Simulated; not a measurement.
## Generalised stacking fault on (111) (glide set) of a Ge-Sn solid solution (48 atoms): support functions against a reference

The cell holds 48 atoms: 34 Ge and 14 Sn. Its edges and angles: a = 8.334 Å, b = 7.218 Å, c = 20.867 Å, α = 90.0°, β = 79.5°, γ = 90.0°. It derives from Ge and Sn. diamond-structure Ge (a = 5.8932 A), cell with z along [111], 2 x 1 x 2 periods; the third cell vector is tilted by 0.917 of 1/2[1-10] and lengthened by 0.1 A, so the cell holds one fault (glide set); displaced by a Gaussian of 0.01 A; 14 of 48 Ge sites given to Sn at random (lattice constant by Vegard's rule between Ge and Sn). The structure's axis is c.

- method: Kohn-Sham DFT, PBE, PAW (set soft_2), plane waves (and 3 further levels or steps)
- program: unnamed code
- settings of one run: cutoff 420 eV, 2×2×1 k-mesh, Gaussian occupations, smearing width 0.05 eV, threads 4, repeats 1×1×1, PAW set soft 2
- cost: 11 runs, 29 min in all on 4 threads of Arm Neoverse V2, shared host (the runs of this entry)
- notes: The program’s warnings: slots ram shed. The geometry was built by rule, was displaced at random and isn’t relaxed at this level: its force components are 1.1 eV/Å r.m.s. The host structure and its lattice constant were typed by rule, without a check against the phase diagram.
- free energy per atom: -4799.1362 eV/atom
- density: 5.559 g/cm³
- pressure: 5.836 GPa
- r.m.s. force component: 1.059 eV/Å
- wall time of the 11 DFT runs: 29 min

Against plane waves at 420 eV, the forces differ by 0.42 meV/Å (0.039 %) with support functions medium, and by 0.37 meV/Å in the closest run (support functions high). At 48 atoms the fastest of the runs at a preset level, support functions low, takes roughly 1.3 times the time of plane waves (whose run also made extra analyses, so the like-for-like ratio is larger), in 11 SCF cycles against 8.

[Hosts, paths, dates, database ids (printed as entryN), source tags and the programs' standing remarks are cut or masked in the printed files.]
